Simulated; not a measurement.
# The 1T-ZrSSe bilayer (AA) under a gate, part 3 of 3

How does the 1T-ZrSSe bilayer (AA) take up charge from its gate?

Plane-wave DFT, PBE-D3(BJ), built-in PAW.

So far. Step 8 (Gated layer, added electrons -1×10¹³ per cm²): Against the uncharged case this takes -1.07 V.

## (9) Gated layer, added electrons -3×10¹³ per cm²

input.yaml

```yaml
crystal:
  lattice:
    - [3.6937319027, 0.0, 0.0]
    - [-1.8468659513, 3.1988656625, 0.0]
    - [0.0, 0.0, 48.6603053674]
  atoms:
    - { symbol: Se, position: [0.6666666667, 0.3333333333, 0.4079300335] }
    - { symbol: Zr, position: [0.0, 0.0, 0.4418303286] }
    - { symbol: S, position: [0.3333333333, 0.6666666667, 0.4706602342] }
    - { symbol: Se, position: [0.6666666667, 0.3333333333, 0.5293697834] }
    - { symbol: Zr, position: [0.0, 0.0, 0.5631873944] }
    - { symbol: S, position: [0.3333333333, 0.6666666667, 0.5920699665] }
  periodic: [true, true, false]
  symmetry: { detect: true }
total_charge: 0.035447
kpoints:
  mp_grid: { grid: [48, 48, 1] }
  band_path:
    path: [[0, 0, 0], [0.5, 0, 0], [0.33333333, 0.33333333, 0], [0, 0, 0]]
    npoints: 16
hamiltonian:
  xc: pbe
  dispersion: d3bj
scf:
  occupations: { method: fermi_dirac, width: 0.02585 }
  convergence: { dr2_threshold: 1.0e-10 }
output:
  forces: true
  eigenvalues: true
  write_potential: true
  write_density: true
  volumetric_format: npy
external_charges:
  - { charge: 0, barrier: 10, axis: 3, height: 32.31, sigma: 0.25 }
  - { charge: -0.035447, axis: 3, height: 33.81, sigma: 0.5 }
```

On the command line:

```bash
dft run input.yaml --threads 4 --pin off --max-ram 16384MiB --backend cpu --events-out ev --progress --plain --runs-dir out
```

Numbers of over 12 decimals in the logs are rounded to 6 here.

Output:

```text
[...]
Crystal: 6 atoms, lattice volume = 574.958 Å³
Basis set: ecut = 420 eV, 11263 PW (Γ), exchange–correlation on 50×50×720 points (8 copies of the dense FFT grid, shifted against one another)
Bands: 41, of which v1, the nominal top of the filled ones, is band 34 counted from 1 (33 counted from 0)
Symmetry: 6 space group operations
[...]
k-points: 217 of 2304 (time reversal used)
[...]
--- Band table (eV; the first three rows and the last of 217) ---
  k-point 0: bands = [... 30 lower, -6.9999, -6.9999, -6.8681, -6.8681, -5.7121, -5.7121, -5.5968, -5.5968, ... 3 higher]
  k-point 1: bands = [... 30 lower, -7.0407, -7.0190, -6.9099, -6.8861, -5.7009, -5.6913, -5.5853, -5.5758, ... 3 higher]
  k-point 2: bands = [... 30 lower, -7.1508, -7.0723, -7.0257, -6.9364, -5.6753, -5.6324, -5.5592, -5.5169, ... 3 higher]
  k-point 216: bands = [... 30 lower, -9.0355, -8.9830, -8.9279, -8.7307, -4.9266, -4.8038, -4.5122, -4.3382, ... 3 higher]
[key lines of the parts left out:]
SCF converged after 15 iterations
Free energy (F): -21120.317082 eV
Fermi energy:    -6.987970 eV
```

Run time: 4.9 min. Hardware: 4 threads of Arm Neoverse V1, shared host; peak memory 3.4 GiB; 19 min of CPU time.

Against the uncharged case this takes -2.67 V.

## (10) Gated layer, added electrons -6×10¹³ per cm²

input.yaml: that of step 9 with these lines changed.

```diff
@@ -14,3 +14,3 @@
   symmetry: { detect: true }
-total_charge: 0.035447
+total_charge: 0.070895
 kpoints:
@@ -29,2 +29,3 @@
   eigenvalues: true
+  dos: { projected: true, e_range: [-3, 3], de: 0.01 }
   write_potential: true
@@ -32,4 +33,5 @@
   volumetric_format: npy
+  elf: true
 external_charges:
   - { charge: 0, barrier: 10, axis: 3, height: 32.31, sigma: 0.25 }
-  - { charge: -0.035447, axis: 3, height: 33.81, sigma: 0.5 }
+  - { charge: -0.070895, axis: 3, height: 33.81, sigma: 0.5 }
```

Output:

```text
[...]
Crystal: 6 atoms, lattice volume = 574.958 Å³
Basis set: ecut = 420 eV, 11263 PW (Γ), exchange–correlation on 50×50×720 points (8 copies of the dense FFT grid, shifted against one another)
Bands: 41, of which v1, the nominal top of the filled ones, is band 34 counted from 1 (33 counted from 0)
Symmetry: 6 space group operations
[...]
k-points: 217 of 2304 (time reversal used)
[...]
--- Band table (eV; the first three rows and the last of 217) ---
  k-point 0: bands = [... 30 lower, -8.1620, -8.1620, -7.9797, -7.9797, -6.8803, -6.8803, -6.6833, -6.6833, ... 3 higher]
  k-point 1: bands = [... 30 lower, -8.2024, -8.1810, -8.0215, -7.9977, -6.8690, -6.8594, -6.6721, -6.6626, ... 3 higher]
  k-point 2: bands = [... 30 lower, -8.3100, -8.2339, -8.1376, -8.0481, -6.8434, -6.8005, -6.6464, -6.6042, ... 3 higher]
  k-point 216: bands = [... 30 lower, -10.2031, -10.0494, -10.0423, -9.8459, -6.0942, -5.8859, -5.6641, -5.4796, ... 3 higher]
[key lines of the parts left out:]
SCF converged after 14 iterations
Free energy (F): -21119.994219 eV
Fermi energy:    -8.193843 eV
```

Run time: 4.7 min. Hardware: 4 threads; peak memory 3.4 GiB; 19 min of CPU time.

Against the uncharged case this takes -5.04 V.

## (11) Gated layer, added electrons -10×10¹³ per cm²

input.yaml: that of step 10 with these lines changed.

```diff
@@ -14,3 +14,3 @@
   symmetry: { detect: true }
-total_charge: 0.070895
+total_charge: 0.118158
 kpoints:
@@ -36,2 +36,2 @@
   - { charge: 0, barrier: 10, axis: 3, height: 32.31, sigma: 0.25 }
-  - { charge: -0.070895, axis: 3, height: 33.81, sigma: 0.5 }
+  - { charge: -0.118158, axis: 3, height: 33.81, sigma: 0.5 }
```

Output:

```text
[...]
Crystal: 6 atoms, lattice volume = 574.958 Å³
Basis set: ecut = 420 eV, 11263 PW (Γ), exchange–correlation on 50×50×720 points (8 copies of the dense FFT grid, shifted against one another)
Bands: 41, of which v1, the nominal top of the filled ones, is band 34 counted from 1 (33 counted from 0)
Symmetry: 6 space group operations
[...]
k-points: 217 of 2304 (time reversal used)
[...]
--- Band table (eV; the first three rows and the last of 217) ---
  k-point 0: bands = [... 30 lower, -9.7290, -9.7290, -9.4716, -9.4716, -8.4487, -8.4487, -8.1495, -8.1495, ... 3 higher]
  k-point 1: bands = [... 30 lower, -9.7688, -9.7479, -9.5132, -9.4895, -8.4374, -8.4278, -8.1384, -8.1289, ... 3 higher]
  k-point 2: bands = [... 30 lower, -9.8722, -9.8004, -9.6290, -9.5398, -8.4118, -8.3689, -8.1131, -8.0711, ... 3 higher]
  k-point 216: bands = [... 30 lower, -11.7734, -11.5583, -11.4522, -11.3356, -7.6619, -7.3466, -7.2222, -7.0323, ... 3 higher]
[key lines of the parts left out:]
SCF converged after 14 iterations
Free energy (F): -21119.441059 eV
Fermi energy:    -9.794826 eV
```

The job ended after 4.8 min (4 threads; peak memory 3.4 GiB).

Against the uncharged case this takes -8.21 V.

## (12) The series together

This step: plane-wave DFT, PBE-D3(BJ), built-in PAW; charging by gates.

The potential behind each gate is read from every run and counted from the uncharged case.

Voltage on the gate against the layer's Fermi level, from the uncharged case. Table of gate voltage by added electrons:

| added electrons (10¹³ per cm²) | gate voltage (V) |
| --- | --- |
| -10.00 | -8.21 |
| -6.00 | -5.04 |
| -3.00 | -2.67 |
| -1.00 | -1.07 |
| 0.00 | 0 |
| 1.00 | 1.01 |
| 3.00 | 2.52 |
| 6.00 | 4.72 |
| 10.00 | 7.58 |

Charge step over voltage step between neighbouring densities. Total capacitance against added electrons:

| added electrons (10¹³ per cm²) | total capacitance (µF/cm²) |
| --- | --- |
| -8.00 | 2.02 |
| -4.50 | 2.02 |
| -2.00 | 2.00 |
| -0.50 | 1.50 |
| 0.50 | 1.58 |
| 2.00 | 2.13 |
| 4.50 | 2.18 |
| 8.00 | 2.24 |

Work function of the face away from the gate. The work function of the far face by added electrons:

| added electrons (1e13 /cm²) | work function of the far face (eV) |
| --- | --- |
| -10.00 | 5.89 |
| -6.00 | 5.86 |
| -3.00 | 5.83 |
| -1.00 | 5.78 |
| 0.00 | 5.53 |
| 1.00 | 5.29 |
| 3.00 | 5.28 |
| 6.00 | 5.28 |
| 10.00 | 5.28 |

By hand: 10¹³ electrons per cm² are 0.001 e/Å², which by Gauss's law end a field of 0.181 V/Å. At 10×10¹³ holes per cm² the field towards a gate is 1.810 V/Å, which over the 5 Å from the outer atoms would drop 9.05 V; the run needs 8.21 V.

## (13) A changed input

This step: plane-wave DFT, PBE-D3(BJ), built-in PAW.

A run with a changed input: it repeats the earlier run at 1 × 10¹³ added electrons per cm² with basis.ecutwfc to 450 eV, scf.occupations.method from fermi_dirac to methfessel_paxton and scf.occupations.width from 0.02585 to 0.05.

input.yaml, the sections that differ from step 11:

```yaml
total_charge: -0.011816
scf:
  occupations: { method: methfessel_paxton, width: 0.05 }
  convergence: { dr2_threshold: 1.0e-10 }
output:
  forces: true
  eigenvalues: true
  write_potential: true
  write_density: true
  volumetric_format: npy
external_charges:
  - { charge: 0, barrier: 10, axis: 3, height: 32.31, sigma: 0.25 }
  - { charge: 0.011816, axis: 3, height: 33.81, sigma: 0.5 }
basis:
  ecutwfc: "450 eV"
# crystal, kpoints, hamiltonian: as in step 11
```

Output:

```text
[...]
Crystal: 6 atoms, lattice volume = 574.958 Å³
Basis set: ecut = 450 eV, 12421 PW (Γ), exchange–correlation on 54×54×720 points (8 copies of the dense FFT grid, shifted against one another)
Bands: 41, of which v1, the nominal top of the filled ones, is band 34 counted from 1 (33 counted from 0)
Symmetry: 6 space group operations
[...]
k-points: 217 of 2304 (time reversal used)
[...]
SCF iter   1: F=—  HF=-21121.860621 eV  |F-HF|=—  |Δ(HF+E_count)|=         —  Δρ=2.20e-2  dr2=4.35e0  ethr=3.10e-3  ⟨swp⟩=15.7  Hψ=54963  notcnv=0  defer=19
[...]
SCF iter  14: F=-21120.618990 eV  HF=-21120.618990 eV  |F-HF|=2.18e-9  |Δ(HF+E_count)|=   1.28e-8  S|Δr|=    0.00e0  Δρ=1.09e-7  dr2=9.31e-11  ethr=1.00e-12  ⟨swp⟩=23.9  Hψ=83822  notcnv=0
SCF 1 converged in 14 iterations: F = -21120.618990 eV  dr2 = 9.31e-11
[...]
SCF converged after 14 iterations
Stability not checked: this state was not tested for a lower state beside it, because cold or Methfessel-Paxton smearing, or corrected tetrahedra, fill the levels in a way that the test cannot read (fill_not_monotonic; see scf.lower_state_search)
Free energy (F): -21120.618990 eV
[...]
Internal energy: -21120.618948 eV  (E = F + TS)
E sigma→0 (E₀):  -21120.618979 eV
Entropy (-TS):   -0.000041 eV (-0.007 meV/atom)
Fermi energy:    -4.856769 eV
[...]
--- Forces (eV/Å), atoms and charges each counted from 1 ---
  atom   1  Se     0.00000000    -0.00000000    -0.00039019
  atom   2  Zr     0.00000000     0.00000000    -0.00599885
  atom   3  S      0.00000000     0.00000000     0.00722073
  atom   4  Se     0.00000000    -0.00000000     0.00792857
  atom   5  Zr     0.00000000     0.00000000    -0.04664021
  atom   6  S     -0.00000000     0.00000000     0.03452854
  external charge   1     0.00000000     0.00000000     0.00441854
  external charge   2     0.00000000     0.00000000    -0.00106889
  max |Σ_I F_I| component, the external charges' with the atoms': 1.76e-6 eV/Å
--- Band table (eV; the first three rows and the last of 217) ---
  k-point 0: bands = [... 30 lower, -5.5059, -5.5059, -5.3748, -5.3748, -4.1965, -4.1965, -4.1424, -4.1424, ... 3 higher]
  k-point 1: bands = [... 30 lower, -5.5476, -5.5249, -5.4161, -5.3928, -4.1856, -4.1760, -4.1305, -4.1209, ... 3 higher]
  k-point 2: bands = [... 30 lower, -5.6623, -5.5780, -5.5293, -5.4435, -4.1606, -4.1178, -4.1037, -4.0609, ... 3 higher]
  k-point 216: bands = [... 30 lower, -7.5547, -7.5144, -7.4315, -7.2487, -3.4109, -3.3568, -3.0279, -2.8496, ... 3 higher]
```

Run time: 5 min. Hardware: 4 threads; peak memory 3.7 GiB.

Numbers from this step:

| Property | Result |
| --- | --- |
| potential beyond the upper barrier and gate, less the barrier, from the Fermi level | 4.448 eV |

The electronic bands at the labelled points (eV, zero at the Fermi level):

| point | band 31 | band 32 | band 33 | band 34 | band 35 | band 36 | band 37 | band 38 |
| --- | --- | --- | --- | --- | --- | --- | --- | --- |
| Γ | -0.65 | -0.65 | -0.52 | -0.52 | 0.66 | 0.66 | 0.71 | 0.71 |
| halfway | -1.60 | -1.57 | -1.41 | -1.22 | 0.40 | 0.47 | 1.81 | 1.88 |
| M | -2.39 | -1.79 | -1.70 | -1.50 | -0.01 | 0.11 | 2.33 | 2.38 |
| halfway | -2.71 | -2.44 | -2.23 | -2.01 | 0.71 | 0.89 | 2.22 | 2.27 |
| K | -2.70 | -2.66 | -2.57 | -2.39 | 1.45 | 1.50 | 1.83 | 2.01 |
| halfway | -2.20 | -2.11 | -1.51 | -1.37 | 0.92 | 1.02 | 1.34 | 1.51 |
| Γ | -0.65 | -0.65 | -0.52 | -0.52 | 0.66 | 0.66 | 0.71 | 0.71 |

| quantity | this run | earlier run | difference |
| --- | --- | --- | --- |
| potential beyond the upper barrier and gate, less the barrier, from the Fermi level (eV) | 4.448 | 4.472 | -0.024 |

It moves by -0.0236 eV.

Of the bands kept, 1 crosses the Fermi level on this path.

## (14) A changed input

An input spoilt on purpose, to show how the run answers: it repeats the earlier run at 1 × 10¹³ added electrons per cm² with basis.ecutwfc to 30 meV, and scf.max_iter set to 100.

input.yaml: that of step 13 with these lines changed.

```diff
@@ -24,4 +24,5 @@
 scf:
-  occupations: { method: methfessel_paxton, width: 0.05 }
+  occupations: { method: fermi_dirac, width: 0.02585 }
   convergence: { dr2_threshold: 1.0e-10 }
+  max_iter: 100
 output:
@@ -36,2 +37,2 @@
 basis:
-  ecutwfc: "450 eV"
+  ecutwfc: "30 meV"
```

Output:

```text
Error: external_charges (a charge that the atoms' files do not serve) (external_charges[1] has a sigma of 0.5 Å, but in a crystal with Se on a PAW file the density's cutoff holds one of 1.761 Å or more; widen its sigma, or, if the radial mesh of every PAW sphere that the charge reaches resolves it, raise basis.ecutwfc or basis.ecutrho_ratio) — an external charge that reaches too far into the augmentation sphere of an [...]
```

Wall time 0.06 s (4 threads); peak memory 0.088 GiB.

The program refused the input before any cycle.

The program's message: “Error: external_charges (a charge that the atoms' files do not serve) (external_charges[1] has a sigma of 0.5 Å, but in a crystal with Se on a PAW file the density's cutoff holds one of 1.761 Å or mor …”

The fault put into the input: a cutoff in the wrong unit.

## (15) Summary of results

| Item | Value |
| --- | --- |
| gap with uncharged gates | 0.529 eV |
| gate voltage at 10×10¹³ holes per cm² | -8.21 V |
| gate voltage at 10×10¹³ electrons per cm² | +7.58 V |
| total capacitance near 8×10¹³ holes per cm² | 2.02 µF/cm² |

Putting 10×10¹³ holes per cm² on the layer takes -8.21 V on the gate; how far the Fermi level moves against the bands is taken for single layers without spin and with an even electron count alone. Between the first holes and the first electrons the voltage runs over 2.08 V: the drop across the plates for that charge, plus the way of the Fermi level through the region of the 0.53 eV gap. The zero of the voltage lies where the smearing puts the uncharged Fermi level. Plates 5 Å apart would give 1.77 µF/cm² in vacuum; the computed total runs from 1.5 to 2.24 µF/cm². A value over that of the plates means that the screening charge has its centre outside the outer atoms; a low density of states works the other way. Few carriers sample few k-points, so the slopes at the lowest densities depend on the mesh and on the temperature. The gates are charged sheets behind model barriers, not atoms. Spin-orbit coupling is left out.

[Logs are printed without paths, hosts, clocks, repeated set-up lines and the standing remarks that a program may print on its own settings, such as how far it seeks lower states.]

[Hosts, paths, dates, database ids (printed as entryN), source tags and the programs' standing remarks are cut or masked in the printed files.]

[Maps of the electrostatic potential energy from the program leave out the sawtooth potential of an applied field or a dipole correction, so their vacuum need not be flat; planar profiles and work functions include it.]
